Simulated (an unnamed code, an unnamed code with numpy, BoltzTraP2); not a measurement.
# Carriers in Li3SF (invented, antiperovskite type), part 3 of 3

Wanted: the gap, valleys, effective masses and constant-relaxation-time transport of Li3SF (invented, antiperovskite type).

unnamed code; DFT PBEsol, scalar-relativistic, plane waves, PAW.

So far, gap on the ground-state mesh (eV): step 2 (a first look on a coarse mesh) 2.60; step 3 (relaxing cell and atoms, k-mesh 6×6×6, smearing width 0.02 eV) 3.90; step 7 (k-mesh 6×6×6, smearing width 0.01 eV, other band count) 3.90. Also hole density-of-states mass at 300 K (m_e): step 8 (Boltzmann transport at constant relaxation time) 8.66.

## Step 9: BoltzTraP2

A public code on the same bands checks the own sums.

This step: DFT PBEsol, scalar-relativistic, plane waves, PAW; rigid bands, constant relaxation time (BoltzTraP2 26.3.1).

Started as:

```sh
> btp2 -vv -n 4 interpolate -m 5 -e -0.2 -E 0.2 boltztrap.boltztrap
> btp2 -vv -n 4 integrate interpolation.bt2 200:900:200
```

Numbers of over 12 decimals in the logs are rounded to 6 here.

The program printed:

```text
[... loader messages cut ...]
INFO    │ successfully loaded a VASP calculation
INFO    │ Fermi energy: 0.057188
INFO    │ Number of independent second-order linear response tensors: 1
INFO    │ Nvalence (before BANDANA) = 22.0
INFO    │ BANDANA output
INFO    │ 5 -0.070060 -0.043473 True
INFO    │ 6 -0.070060 -0.043473 True
INFO    │ 7 -0.066038 -0.043473 True
INFO    │ 8 -0.039838 -0.021300 True
INFO    │ 9 -0.039838 -0.014483 True
INFO    │ 10 -0.039838 -0.014483 True
INFO    │ 11 0.128859 0.217662 True
INFO    │ 12 0.176562 0.269933 True
INFO    │ 13 0.176562 0.279255 True
INFO    │ Nvalence (after BANDANA chops off low and high lying bands) = 12.0
INFO    │ there are 84 irreducible k points in the input
INFO    │ 420 irreducible k points have been requested
INFO    │ 48 unique rotations
INFO    │ 20160 total k points in the sphere
INFO    │ 567 irreducible k points have been generated
INFO    │ the interpolation took 0.0452 s
INFO    │ about to save the results to <dir>
INFO    │ saving the results took 0.0289 s
INFO    │ successfully loaded a BT2 calculation
INFO    │ Fermi energy: 0.057188
INFO    │ sucessfully loaded interpolation.bt2
INFO    │ rebuilding the bands took 0.122 s
INFO    │ computing the DOS took 0.0777 s
INFO    │ smoothing the DOS took 0.000513 s
INFO    │ Temperatures: [200. 400. 600. 800.]
INFO    │ Fermi level from DFT: 0.057188
INFO    │ Refined Fermi level: 0.057223
INFO    │ Intrinsic chemical potential for each T: [0.0572228 0.0572228 0.0572228 0.0572228]
INFO    │ Chemical potentials: [-4.67647768e-02 -4.64482240e-02 -4.61316713e-02 -4.58151185e-02
INFO    │  ...
INFO    │ computing the FD moments took 0.248 s
INFO    │ trace output file: interpolation.trace
INFO    │ conductivity/seebeck output file: interpolation.condtens
INFO    │ Hall coefficient output file: interpolation.halltens
INFO    │ JSON output file: interpolation.btj
```

Wall time 2.8 s (4 threads of AMD EPYC 9R45, shared host); peak memory 0.5 GiB; 3 s of CPU time.

Resolved: 1.6 or more steps of the interpolation mesh to the thermal or Fermi wavevector, and some 400 points in the thermal shell; interpolated between the rows of .condtens and .halltens to the stated doping; x, y and z agree. Transport, by row, the first 40 of 48 rows:

| T (K) | doping (cm^-3, + holes) | mu - E_VBM (eV) | S x (uV/K) | sigma/tau x (1/(Ω m s)) | kappa_e/tau x (W/(m K s)) | R_H xyz, B along z (cm³/C) | resolved by the mesh |
| --- | --- | --- | --- | --- | --- | --- | --- |
| 200 | -1.00e21 | 4.318 | -29.9 | 4.56e19 | 2.09e14 | -0.0062 | no |
| 200 | -3.00e20 | 4.169 | -37.9 | 1.46e19 | 7.91e13 | -0.0208 | no |
| 200 | -1.00e20 | 4.046 | -45.5 | 5.11e18 | 2.36e13 | -0.0627 | no |
| 200 | -3.00e19 | 3.962 | -91.2 | 1.57e18 | 6.69e12 | -0.21 | no |
| 200 | -1.00e19 | 3.922 | -171.4 | 5.39e17 | 2.03e12 | -0.618 | no |
| 200 | -1.00e18 | 3.872 | -357.4 | 5.44e16 | 1.97e11 | -6.14 | no |
| 200 | 1.00e18 | 0.0993 | 717.3 | 1.34e16 | 4.60e10 | 5.03 | yes |
| 200 | 1.00e19 | 0.0595 | 519.2 | 1.34e17 | 4.62e11 | 0.503 | yes |
| 200 | 3.00e19 | 0.0402 | 425 | 4.02e17 | 1.39e12 | 0.168 | yes |
| 200 | 1.00e20 | 0.0183 | 322.8 | 1.34e18 | 4.63e12 | 0.0502 | yes |
| 200 | 3.00e20 | -0.0038 | 232.2 | 3.96e18 | 1.40e13 | 0.0167 | yes |
| 200 | 1.00e21 | -0.0347 | 140.7 | 1.25e19 | 4.82e13 | 0.00501 | yes |
| 400 | -1.00e21 | 4.313 | -55.2 | 4.49e19 | 4.33e14 | -0.00625 | yes |
| 400 | -3.00e20 | 4.156 | -84.9 | 1.48e19 | 1.53e14 | -0.0204 | no |
| 400 | -1.00e20 | 4.037 | -103.6 | 5.02e18 | 5.14e13 | -0.0632 | no |
| 400 | -3.00e19 | 3.947 | -169.8 | 1.54e18 | 1.35e13 | -0.212 | no |
| 400 | -1.00e19 | 3.894 | -253 | 5.21e17 | 4.24e12 | -0.63 | yes |
| 400 | -1.00e18 | 3.807 | -446.4 | 5.25e16 | 4.10e11 | -6.27 | yes |
| 400 | 1.00e18 | 0.2413 | 810.6 | 1.09e16 | 6.89e10 | 4.89 | yes |
| 400 | 1.00e19 | 0.1619 | 612.4 | 1.09e17 | 6.91e11 | 0.489 | yes |
| 400 | 3.00e19 | 0.1238 | 517.9 | 3.26e17 | 2.07e12 | 0.163 | yes |
| 400 | 1.00e20 | 0.0817 | 414.7 | 1.08e18 | 6.91e12 | 0.0487 | yes |
| 400 | 3.00e20 | 0.042 | 321.8 | 3.21e18 | 2.06e13 | 0.0162 | yes |
| 400 | 1.00e21 | -0.0054 | 224 | 1.02e19 | 6.76e13 | 0.00474 | yes |
| 600 | -1.00e21 | 4.305 | -79.1 | 4.48e19 | 6.26e14 | -0.00619 | yes |
| 600 | -3.00e20 | 4.138 | -121.2 | 1.45e19 | 2.22e14 | -0.0205 | yes |
| 600 | -1.00e20 | 4.018 | -159.9 | 4.98e18 | 7.99e13 | -0.0628 | no |
| 600 | -3.00e19 | 3.92 | -233.7 | 1.52e18 | 2.27e13 | -0.21 | yes |
| 600 | -1.00e19 | 3.852 | -319.2 | 5.10e17 | 7.34e12 | -0.631 | yes |
| 600 | -1.00e18 | 3.727 | -513.5 | 5.12e16 | 7.20e11 | -6.3 | yes |
| 600 | 1.00e18 | 0.4015 | 863.3 | 8.72e15 | 6.75e10 | 4.42 | yes |
| 600 | 1.00e19 | 0.2824 | 664.9 | 8.72e16 | 6.75e11 | 0.442 | yes |
| 600 | 3.00e19 | 0.2255 | 570.3 | 2.61e17 | 2.02e12 | 0.147 | yes |
| 600 | 1.00e20 | 0.1628 | 466.9 | 8.68e17 | 6.73e12 | 0.044 | yes |
| 600 | 3.00e20 | 0.1048 | 373 | 2.58e18 | 2.01e13 | 0.0145 | yes |
| 600 | 1.00e21 | 0.0385 | 272.1 | 8.33e18 | 6.53e13 | 0.0042 | yes |
| 800 | -1.00e21 | 4.294 | -101 | 4.44e19 | 8.01e14 | -0.00618 | yes |
| 800 | -3.00e20 | 4.116 | -154.2 | 1.43e19 | 2.84e14 | -0.0206 | yes |
| 800 | -1.00e20 | 3.99 | -208.8 | 4.90e18 | 1.04e14 | -0.0625 | yes |
| 800 | -3.00e19 | 3.881 | -290.7 | 1.49e18 | 3.15e13 | -0.209 | yes |

Where its mesh resolves the carriers it lies within 2 µV/K of the own sums, in the mean over directions.

## Step 10: Transport again, with the gap or the interpolation changed

Another number of star functions tests whether the interpolation has settled.

This step: DFT PBEsol, scalar-relativistic, plane waves, PAW (unnamed code with numpy post-processing).

Mean of the diagonal. The Seebeck coefficient by n-type doping:

```csv
n-type doping (cm^-3),300 K (μV/K),600 K (μV/K),900 K (μV/K)
1.0e17,-608,-713,-798
1.0e18,-410,-515,-600
3.0e18,-317,-421,-506
1.0e19,-219,-320,-404
3.0e19,-138,-234,-315
1.0e20,-75.1,-158,-230
3.0e20,-65.2,-121,-170
1.0e21,-41.7,-79.3,-111
```

Mean of the diagonal. Table of Seebeck coefficient by p-type doping:

```
p-type doping (cm^-3)  300 K (μV/K)  600 K (μV/K)  900 K (μV/K)
               1.0e17           970          1062          1102
               1.0e18           772           863           904
               3.0e18           677           769           809
               1.0e19           574           665           706
               3.0e19           479           570           611
               1.0e20           376           467           507
               3.0e20           284           373           413
               1.0e21           188           272           310
```

Settings: bands on 12×12×12 points, 1342 star functions (12 a point), sums on 105×105×105; no shift of the gap.

For p-type 1e18 cm⁻³ at 900 K the Seebeck coefficient goes from 904 to 904 µV/K.

## Step 11: Results

```
gap                                                      : 3.901 eV, indirect
valence-band maximum                                     : M
conduction-band minimum                                  : Γ
electron masses (mₑ)                                     : 0.515, 0.515, 0.515
hole valleys                                             : 3
hole masses along [100], from the top branch down (mₑ)   : 2.37, 2.37
hole masses along [111], from the top branch down (mₑ)   : 3.97, 1.26
Seebeck coefficient at 300 K, n-type 1e19 cm⁻³ (x, y, z) : -219, -219, -219 µV/K
Seebeck coefficient at 300 K, p-type 1e19 cm⁻³ (x, y, z) : 574, 574, 574 µV/K
```

What this shows: Li3SF (invented, antiperovskite type) has an indirect gap of 3.90 eV at this level, from M to Γ, with conductivity masses of 0.52 mₑ (from the curvature) for electrons and 2.3 mₑ (thermal average) for holes. The conduction valley is nearly isotropic. A second conduction valley lies only 0.239 eV higher and fills at high doping or temperature. The valence top is 2-fold degenerate, so holes have several branches whose masses depend on direction. At 1e20 cm⁻³ and 300 K the power factor over τ is larger for holes, by a factor of 5.9; equal relaxation times are assumed, which favours heavy bands. BoltzTraP2 and the finer own interpolation differ by 0 µV/K in the median over 11 shared points, 1 at most. Between 1e17 and 1e18 cm⁻³ the Seebeck coefficient of holes falls by 198 µV/K, the (k/e) ln 10 = 198 µV/K a decade of a non-degenerate gas. Holes in wide-gap halides tend to trap themselves and hop, and such crystals are hard to dope, so the p-type rows are formal. Semilocal functionals usually give gaps that are too small, and light masses that are too light along with them. The structure was built on a prototype and is not known to exist; its stability against other structures was not tested. A zone-centre mode is imaginary: this structure is unstable and would distort. Heavy hole masses rest on level differences of a few meV, which the changing plane-wave count disturbs at this cutoff; they can be off by a quarter.

[Launcher and loader lines and one remark on files are left out of these logs.]

[Logs are printed without paths, hosts, clocks, repeated set-up lines and the standing remarks that a program may print on its own settings, such as how far it seeks lower states.]

[Hosts, paths, dates, database ids (printed as entryN), source tags and the programs' standing remarks are cut or masked in the printed files.]
